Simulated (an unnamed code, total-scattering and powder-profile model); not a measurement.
## K3F: G(r) from the structure

Space group P6_3/mmc (no. 194), a = 11.1699 Å, c = 3.6773 Å.

```csv
site,atom,x,y,z
6h,K,0.2287,0.4574,1/4
2d,F,1/3,2/3,3/4
```

The structure is made up (other elements in a known structure type) and was relaxed with DFT (r2SCAN) in that symmetry; it need not be stable.

G(r) = 4πr[ρ(r) − ρ₀] is calculated in real space: each pair gives a Gaussian of variance (Ui + Uj)(1 − δ₂/r² + Qbroad²r²) and weight bi bj/⟨b⟩², damped by exp(−(Qdamp r)²/2) and cut at Qmax. Settings: X-ray weights (bi = Z), Uiso K 0.0123, F 0.0136 Å², Qmax 24 Å⁻¹, Qdamp 0.045 Å⁻¹, Qbroad 0.017 Å⁻¹, δ₂ 0 Å², r up to 12.0 Å.

Q: Where are the maxima of G(r), and which pairs make the first ones?

| maximum (Å) | G (Å⁻²) | heaviest pairs near it |
| --- | --- | --- |
| 2.73 | 1.0 | K–F 2.735 Å, 2 per K on average |
| 3.59 | 1.6 | K–K 3.507 to 3.677 Å, 4 per K on average |

Weights bi bj/⟨b⟩² an atom pair: K–K 1.33, K–F 0.63, F–F 0.30.

Maxima of clear prominence from the shortest distance on, r in Å (G in Å⁻²): 2.73 (1.0), 3.59 (1.6), 4.90 (1.4), 5.88 (1.3), 6.93 (0.2), 7.89 (2.2), 9.41 (1.5), 10.61 (1.3), 11.79 (1.4).

r in Å, G in Å⁻²: 0.90 -0.2, 1.00 -0.3, 1.10 -0.3, 1.20 -0.3, 1.30 -0.3, 1.40 -0.4, 1.50 -0.4, 1.60 -0.4, 1.70 -0.4, 1.80 -0.5, 1.90 -0.5, 2.00 -0.5, 2.10 -0.5, 2.20 -0.5, 2.30 -0.5, 2.40 -0.4, 2.50 0.0, 2.60 0.5, 2.70 1.0, 2.80 0.9, 2.90 0.3, 3.00 -0.3, 3.10 -0.6, 3.20 -0.5, 3.30 -0.1, 3.40 0.6, 3.50 1.3, 3.60 1.6, 3.70 1.2, 3.80 0.4, 3.90 -0.4, 4.00 -0.8, 4.10 -1.0, 4.20 -1.0, 4.30 -1.1, 4.40 -1.0, 4.50 -0.7, 4.60 -0.1, 4.70 0.7, 4.80 1.3, 4.90 1.4, 5.00 1.3, 5.10 1.0, 5.20 0.2, 5.30 -0.5, 5.40 -0.9, 5.50 -0.9, 5.60 -0.4, 5.70 0.3, 5.80 1.1, 5.90 1.3, 6.00 0.8, 6.10 -0.2, 6.20 -1.0, 6.30 -1.4, 6.40 -1.4, 6.50 -1.2, 6.60 -0.8, 6.70 -0.3, 6.80 0.1, 6.90 0.2, 7.00 0.2, 7.10 0.0, 7.20 -0.3, 7.30 -0.6, 7.40 -0.8, 7.50 -0.8, 7.60 -0.3, 7.70 0.7, 7.80 1.8, 7.90 2.2, 8.00 1.7, 8.10 0.7, 8.20 -0.1, 8.30 -0.4, 8.40 -0.4, 8.50 -0.4, 8.60 -0.8, 8.70 -1.3, 8.80 -1.6, 8.90 -1.6, 9.00 -1.2, 9.10 -0.7, 9.20 0.1, 9.30 1.0, 9.40 1.5, 9.50 1.2, 9.60 0.4, 9.70 -0.3, 9.80 -0.7, 9.90 -0.9, 10.00 -1.1, 10.10 -1.1, 10.20 -1.0, 10.30 -0.6, 10.40 0.0, 10.50 0.8, 10.60 1.3, 10.70 1.0, 10.80 0.5, 10.90 0.2, 11.00 0.2, 11.10 0.2, 11.20 0.0, 11.30 -0.3, 11.40 -0.3, 11.50 0.1, 11.60 0.7, 11.70 1.3, 11.80 1.4

Run time: 2.5 min on 4 threads of Intel Xeon Platinum 8581C at 2.10GHz (Emerald Rapids), shared host (unnamed code, cell relaxation, r2SCAN, K3F, 8 atoms, k-mesh 4×4×4, cutoff 500 eV).

[Logs are printed without paths, hosts, clocks, repeated set-up lines and the standing remarks that a program may print on its own settings, such as how far it seeks lower states.]

[A formula made up here can match a known compound.]
